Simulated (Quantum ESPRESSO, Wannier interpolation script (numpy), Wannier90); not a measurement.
# 1T TiBr2 monolayer: anomalous Hall and Nernst conductivities from Wannier functions, part 2 of 3

How large a transverse current does the Berry curvature of 1T TiBr2 monolayer drive, and how does it follow the filling?

Quantum ESPRESSO and Wannier90; PBE, plane waves, spinors with spin–orbit coupling; Wannier interpolation.

So far. Step 3 (Relaxation): Over 3 geometries the lattice constant goes from 3.735 to 3.735 Å and the thickness between the outer atoms from 3.20 to 3.20 Å; the total force ends at 0.014 eV/Å. Step 4 (SCF on spinors): The run ends ferromagnetic, in the typed pattern.

### 8. Subspace and localisation

Level of this step: PBE plane-wave DFT on spinors with spin-orbit coupling, PseudoDojo norm-conserving fully relativistic potentials; Wannier functions (Wannier90).

Wannier90 first disentangles the subspace, then fixes the gauge.

w.win

```
num_wann = 28
num_bands = 94
exclude_bands = 1-8
dis_win_max = 17.73
dis_froz_max = 2.89
dis_num_iter = 200
dis_conv_tol = 1e-7
dis_mix_ratio = 0.8
num_iter = 200
conv_tol = 1e-6
conv_window = 4
num_print_cycles = 50
guiding_centres = true
spinors = true
spn_formatted = true
write_u_matrices = true
begin projections
f=0.000000,0.000000,0.500000:s;d
f=0.333333,0.666667,0.598467:s;p
f=0.666667,0.333333,0.401533:s;p
end projections
begin unit_cell_cart
ang
 3.73533332 0.00000000 0.00000000
 -1.86766666 3.23489355 0.00000000
 0.00000000 0.00000000 16.23000000
end unit_cell_cart
begin atoms_frac
Ti 0.00000000 0.00000000 0.50000000
Br 0.33333333 0.66666667 0.59846742
Br 0.66666667 0.33333333 0.40153258
end atoms_frac
mp_grid = 4 4 1
begin kpoints
 0.0000000000 0.0000000000 0.0000000000
 0.0000000000 0.2500000000 0.0000000000
 0.0000000000 0.5000000000 0.0000000000
 ... (the rest of the uniform mesh)
end kpoints
```

Launch:

```console
$ OMP_NUM_THREADS=1 mpirun -n 4 wannier90.x w > wannier90.out
```

Output:

```text
[excerpt: banners, tables of k-points and intermediate centres left out]
                                    SYSTEM
                                    ------
                              Lattice Vectors (Ang)
                    a_1     3.735333   0.000000   0.000000
                    a_2    -1.867667   3.234894   0.000000
                    a_3     0.000000   0.000000  16.230000
                   Unit Cell Volume:     196.11367  (Ang^3)
                        Reciprocal-Space Vectors (Ang^-1)
                    b_1     1.682095   0.971158  -0.000000
                    b_2     0.000000   1.942316   0.000000
                    b_3     0.000000  -0.000000   0.387134
 *----------------------------------------------------------------------------*
 |   Site       Fractional Coordinate          Cartesian Coordinate (Ang)     |
 +----------------------------------------------------------------------------+
 | ti   1   0.00000   0.00000   0.50000   |    0.00000   0.00000   8.11500    |
 | br   1   0.33333   0.66667   0.59847   |   -0.00000   2.15660   9.71313    |
 | br   2   0.66667   0.33333   0.40153   |    1.86767   1.07830   6.51687    |
 *----------------------------------------------------------------------------*
                                ------------
                                K-POINT GRID
                                ------------
             Grid size =  4 x  4 x  1      Total points =   16
 *---------------------------------- MAIN ------------------------------------*
 |  Number of Wannier Functions               :                28             |
 |  Number of Objective Wannier Functions     :                28             |
[... cut ...]
[... further iterations ...]
    100    -0.866E-03     0.0341211369       37.5046318340       1.34  <-- CONV
    150    -0.221E-03     0.0247519325       37.4872948768       1.56  <-- CONV
    200    -0.767E-04     0.0125216498       37.4775878018       1.78  <-- CONV
 Final State
  WF centre and spread    1  (  0.000000, -0.000000, -8.115000 )     3.08136472
  WF centre and spread    2  ( -0.000000, -0.000000,  8.115000 )     1.72968108
  WF centre and spread    3  (  0.000000,  0.000000, -8.115000 )     1.18134675
  WF centre and spread    4  ( -0.000000, -0.000001,  8.115000 )     2.50414532
  WF centre and spread    5  (  0.000000,  0.000000, -8.115000 )     1.15498342
  WF centre and spread    6  ( -0.000000, -0.000000,  8.115000 )     1.26076247
  WF centre and spread    7  ( -0.000000, -0.000000, -8.115000 )     1.15413357
  WF centre and spread    8  (  0.000000, -0.000000,  8.115000 )     1.26279246
  WF centre and spread    9  (  0.000000, -0.000000, -8.115000 )     1.18616708
  WF centre and spread   10  ( -0.000000, -0.000000,  8.115000 )     1.68603762
  WF centre and spread   11  (  0.000000,  0.000000, -8.115000 )     1.18857021
  WF centre and spread   12  ( -0.000000, -0.000000,  8.115000 )     1.52667386
  WF centre and spread   13  (  0.203725,  1.991692, -6.111757 )     1.18820614
  WF centre and spread   14  (  0.123287,  2.547193, -6.245219 )     1.13364135
  WF centre and spread   15  (  0.030961,  2.643483, -6.555941 )     1.15706612
  WF centre and spread   16  (  0.058279,  2.262612, -6.980853 )     1.16106471
  WF centre and spread   17  ( -0.468661,  2.026443, -6.553887 )     1.15877270
  WF centre and spread   18  ( -0.467945,  2.037440, -6.449997 )     1.13434621
  WF centre and spread   19  (  0.227324,  1.970230, -6.910145 )     1.21252612
  WF centre and spread   20  (  0.283866,  1.773991, -6.414864 )     1.13484154
  WF centre and spread   21  (  1.663943,  1.243201,  6.111756 )     1.18820626
  WF centre and spread   22  (  1.744384,  0.687698,  6.245222 )     1.13364116
  WF centre and spread   23  (  1.836705,  0.591411,  6.555941 )     1.15706619
  WF centre and spread   24  (  1.809390,  0.972284,  6.980854 )     1.16106478
  WF centre and spread   25  (  2.336328,  1.208450,  6.553887 )     1.15877276
  WF centre and spread   26  (  2.335610,  1.197459,  6.449995 )     1.13434605
  WF centre and spread   27  (  1.640342,  1.264664,  6.910144 )     1.21252587
  WF centre and spread   28  (  1.583795,  1.460898,  6.414862 )     1.13484131
  Sum of centres and spreads ( 14.941333, 25.879148, -0.000000 )    37.47758782
         Spreads (Ang^2)       Omega I      =    32.388880835
        ================       Omega D      =     0.015965714
                               Omega OD     =     5.072741252
    Final Spread (Ang^2)       Omega Total  =    37.477587802
 Writing checkpoint file w.chk... done
 *---------------------------------------------------------------------------*
 |                               PLOTTING                                    |
 *---------------------------------------------------------------------------*
 *===========================================================================*
 *===========================================================================*
 All done: wannier90 exiting
```

Numbers from this step:

* gauge-invariant spread: 32.39 Å²
* diagonal spread: 0.01597 Å²
* off-diagonal spread: 5.073 Å²
* total spread: 37.48 Å²

### 9. Check of the interpolation

Before any sum the model is held against the path.

w.win

```
(the same file with)
geninterp = true
```

Launch:

```console
$ OMP_NUM_THREADS=1 postw90.x w > geninterp.out
```

Output:

```text
[excerpt: banners, tables of k-points and intermediate centres left out]
                                    SYSTEM
                                    ------
                              Lattice Vectors (Ang)
                    a_1     3.735333   0.000000   0.000000
                    a_2    -1.867667   3.234894   0.000000
                    a_3     0.000000   0.000000  16.230000
                   Unit Cell Volume:     196.11367  (Ang^3)
                        Reciprocal-Space Vectors (Ang^-1)
                    b_1     1.682095   0.971158  -0.000000
                    b_2     0.000000   1.942316   0.000000
                    b_3     0.000000  -0.000000   0.387134
 *----------------------------------------------------------------------------*
 |   Site       Fractional Coordinate          Cartesian Coordinate (Ang)     |
 +----------------------------------------------------------------------------+
 | ti   1   0.00000   0.00000   0.50000   |    0.00000   0.00000   8.11500    |
 | br   1   0.33333   0.66667   0.59847   |   -0.00000   2.15660   9.71313    |
 | br   2   0.66667   0.33333   0.40153   |    1.86767   1.07830   6.51687    |
 *----------------------------------------------------------------------------*
 *-------------------------------- POSTW90 -----------------------------------*
 |  Number of Wannier Functions               :                28             |
 |  Number of electrons per state             :                 1             |
 |  Scissor shift applied to conduction bands :             0.000             |
 |  Number of valence bands                   :       not defined             |
 |  Fermi energy (eV)                         :             0.000             |
 |  Output verbosity (1=low, 5=high)          :                 1             |
[... cut ...]
 *----------------------------------------------------------------------------*
 *----------------------------------------------------------------------------*
 *------------------------Generic Band Interpolation--------------------------*
 |  Compute Properties at given k-points      :                 T             |
 |  Calculate band gradients                  :                 F             |
 |  Write data into a single file             :                 T             |
 *----------------------------------------------------------------------------*
 *---------------------------------- K-MESH ----------------------------------*
 +----------------------------------------------------------------------------+
 |                    Distance to Nearest-Neighbour Shells                    |
 |                    ------------------------------------                    |
 |          Shell             Distance (Ang^-1)          Multiplicity         |
 |          -----             -----------------          ------------         |
 +----------------------------------------------------------------------------+
 | The b-vectors are chosen automatically                                     |
 | The following shells are used:                       1,  2                 |
 +----------------------------------------------------------------------------+
 |                        Shell   # Nearest-Neighbours                        |
 |                        -----   --------------------                        |
 |                          1               2                                 |
 |                          2               6                                 |
 +----------------------------------------------------------------------------+
 | Completeness relation is fully satisfied [Eq. (B1), PRB 56, 12847 (1997)]  |
 +----------------------------------------------------------------------------+
 |                  b_k Vectors (Ang^-1) and Weights (Ang^2)                  |
 |                  ----------------------------------------                  |
 |            No.         b_k(x)      b_k(y)      b_k(z)        w_b           |
 |            ---        --------------------------------     --------        |
 +----------------------------------------------------------------------------+
 |                           b_k Directions (Ang^-1)                          |
 |                           -----------------------                          |
 |            No.           x           y           z                         |
 |            ---        --------------------------------                     |
 +----------------------------------------------------------------------------+
 Reading restart information from file w.chk :
 written on   at 23:28:52 ... done
 *---------------------------------------------------------------------------*
 |                      Generic Band Interpolation routines                  |
 *---------------------------------------------------------------------------*
 |                                All done.                                  |
 *---------------------------------------------------------------------------*
 *===========================================================================*
 *===========================================================================*
 All done: postw90 exiting
```

Wannier model against the run's bands. The electronic bands at the labelled points (eV, zero at the Fermi level; # counts the bands kept):

| point | #10 | #11 | #12 | #13 | #14 | #15 | #16 | #17 |
| --- | --- | --- | --- | --- | --- | --- | --- | --- |
| Γ | -3.19 | -3.17 | -0.66 | -0.66 | -0.52 | 1.11 | 1.19 | 1.19 |
| halfway | -3.86 | -3.79 | -0.96 | -0.18 | -0.06 | 0.70 | 1.09 | 1.32 |
| M | -4.24 | -4.18 | -1.26 | 0.16 | 0.28 | 0.32 | 1.46 | 1.81 |
| halfway | -4.58 | -4.54 | -0.79 | 0.08 | 0.18 | 0.80 | 1.33 | 1.74 |
| K | -4.71 | -4.62 | -0.15 | -0.14 | -0.09 | 1.47 | 1.48 | 1.66 |
| halfway | -4.08 | -4.02 | -0.58 | -0.53 | 0.13 | 1.11 | 1.14 | 1.15 |
| Γ | -3.19 | -3.17 | -0.66 | -0.66 | -0.52 | 1.11 | 1.19 | 1.19 |

The same for DFT:

| point | #10 | #11 | #12 | #13 | #14 | #15 | #16 | #17 |
| --- | --- | --- | --- | --- | --- | --- | --- | --- |
| Γ | -3.19 | -3.17 | -0.66 | -0.66 | -0.52 | 1.11 | 1.19 | 1.19 |
| M | -4.24 | -4.18 | -1.26 | 0.16 | 0.28 | 0.32 | 1.46 | 1.81 |
| K | -4.70 | -4.66 | -0.16 | -0.13 | -0.09 | 1.46 | 1.48 | 1.63 |
| Γ | -3.19 | -3.17 | -0.66 | -0.66 | -0.52 | 1.11 | 1.19 | 1.19 |

This step gave:

```yaml
miss_along_the_path_near_the_fermi_energy_r_m_s: 0.0085 eV
miss_along_the_path_near_the_fermi_energy_largest: 0.0465 eV
```

### 10. Hall conductivity by postw90

postw90 sums the same curvature point by point at zero temperature, here on a coarse mesh as a check of size and sign.

w.win

```
(the same file with)
berry = true
berry_task = ahc
berry_kmesh = 48 48 1
berry_curv_adpt_kmesh = 5
berry_curv_adpt_kmesh_thresh = 50
fermi_energy_min = -0.2774
fermi_energy_max = 1.7226
fermi_energy_step = 0.1
```

Launch:

```console
$ OMP_NUM_THREADS=1 mpirun -n 4 postw90.x w > ahc.out
```

Output:

```text
[excerpt: banners, tables of k-points and intermediate centres left out]
                                    SYSTEM
                                    ------
                              Lattice Vectors (Ang)
                    a_1     3.735333   0.000000   0.000000
                    a_2    -1.867667   3.234894   0.000000
                    a_3     0.000000   0.000000  16.230000
                   Unit Cell Volume:     196.11367  (Ang^3)
                        Reciprocal-Space Vectors (Ang^-1)
                    b_1     1.682095   0.971158  -0.000000
                    b_2     0.000000   1.942316   0.000000
                    b_3     0.000000  -0.000000   0.387134
 *----------------------------------------------------------------------------*
 |   Site       Fractional Coordinate          Cartesian Coordinate (Ang)     |
 +----------------------------------------------------------------------------+
 | ti   1   0.00000   0.00000   0.50000   |    0.00000   0.00000   8.11500    |
 | br   1   0.33333   0.66667   0.59847   |   -0.00000   2.15660   9.71313    |
 | br   2   0.66667   0.33333   0.40153   |    1.86767   1.07830   6.51687    |
 *----------------------------------------------------------------------------*
 *-------------------------------- POSTW90 -----------------------------------*
 |  Number of Wannier Functions               :                28             |
 |  Number of electrons per state             :                 1             |
 |  Scissor shift applied to conduction bands :             0.000             |
 |  Number of valence bands                   :       not defined             |
 |  Fermi energy     :      21 steps from   -0.277 to    1.723 eV             |
 |  Output verbosity (1=low, 5=high)          :                 1             |
[... cut ...]
 ==========     0.0046    -0.0038   115.3789
 Fermi energy (ev):    0.7226
  Points triggering refinement:   18( 0.78%)
 AHC (S/cm)       x          y          z
 ==========    -0.0130     0.0215   111.8048
 Fermi energy (ev):    0.8226
  Points triggering refinement:    0( 0.00%)
 AHC (S/cm)       x          y          z
 ==========    -0.0179     0.0066    62.3712
 Fermi energy (ev):    0.9226
  Points triggering refinement:    0( 0.00%)
 AHC (S/cm)       x          y          z
 ==========    -0.0097     0.0023    23.6631
 Fermi energy (ev):    1.0226
  Points triggering refinement:   82( 3.56%)
 AHC (S/cm)       x          y          z
 ==========    -0.0002     0.0005     0.0817
 Fermi energy (ev):    1.1226
  Points triggering refinement:    0( 0.00%)
 AHC (S/cm)       x          y          z
 ==========     0.0010    -0.0011    -0.2937
 Fermi energy (ev):    1.2226
  Points triggering refinement:    0( 0.00%)
 AHC (S/cm)       x          y          z
 ==========     0.0021    -0.0041    -0.3563
 Fermi energy (ev):    1.3226
  Points triggering refinement:    0( 0.00%)
 AHC (S/cm)       x          y          z
 ==========     0.0033    -0.0070    -0.4415
 Fermi energy (ev):    1.4226
  Points triggering refinement:    0( 0.00%)
 AHC (S/cm)       x          y          z
 ==========     0.0054    -0.0083    -0.5547
 Fermi energy (ev):    1.5226
  Points triggering refinement:    0( 0.00%)
 AHC (S/cm)       x          y          z
 ==========     0.0049    -0.0100    -0.6954
 Fermi energy (ev):    1.6226
  Points triggering refinement:    0( 0.00%)
 AHC (S/cm)       x          y          z
 ==========     0.0061    -0.0090    -0.8288
 Fermi energy (ev):    1.7226
  Points triggering refinement:    0( 0.00%)
 AHC (S/cm)       x          y          z
 ==========     0.0068    -0.0034     0.0403
 *===========================================================================*
 *===========================================================================*
 All done: postw90 exiting
```

T = 0 K, mesh [48, 48, 1]. Anomalous Hall conductivity, xy against shift of the Fermi energy, zero at the Fermi energy typed for the model:

| shift of the Fermi energy (eV) | anomalous Hall conductivity, xy (e²/h) |
| --- | --- |
| -1.000 | 0.005 |
| -0.900 | 0.006 |
| -0.800 | 0.008 |
| -0.700 | 0.008 |
| -0.600 | -0.359 |
| -0.500 | 0.094 |
| -0.400 | 0.107 |
| -0.300 | 0.164 |
| -0.200 | 0.22 |
| -0.100 | 0.483 |
| 0.000 | 0.468 |
| 0.100 | 0.261 |
| 0.200 | 0.099 |
| 0.300 | 0 |
| 0.400 | -0.001 |
| 0.500 | -0.002 |
| 0.600 | -0.002 |
| 0.700 | -0.003 |
| 0.800 | -0.003 |
| 0.900 | -0.003 |
| 1.000 | 0 |

The scan is centred on the Fermi energy typed for the model. At zero temperature and on this coarse mesh it is a rough check: at zero shift it gives 0.468 against 0.479 from the script's dense sum.

(Continued in part 3 of 3.)

[Logs and program files are shortened in this print: banners, set-up blocks, solver, clock and traceback lines can be left out without a mark of their own.]

[Logs are printed without paths, hosts, clocks, repeated set-up lines and the standing remarks that a program may print on its own settings, such as how far it seeks lower states.]

[Hosts, paths, dates, database ids (printed as entryN), source tags and the programs' standing remarks are cut or masked in the printed files.]

[Where a cell is said to come from a database of computed structures, the database is the Materials Project.]

[Lattice constants of own cells that a recipe calls measured were typed without a cited source.]

[This study's Quantum ESPRESSO runs used version 7.5.]
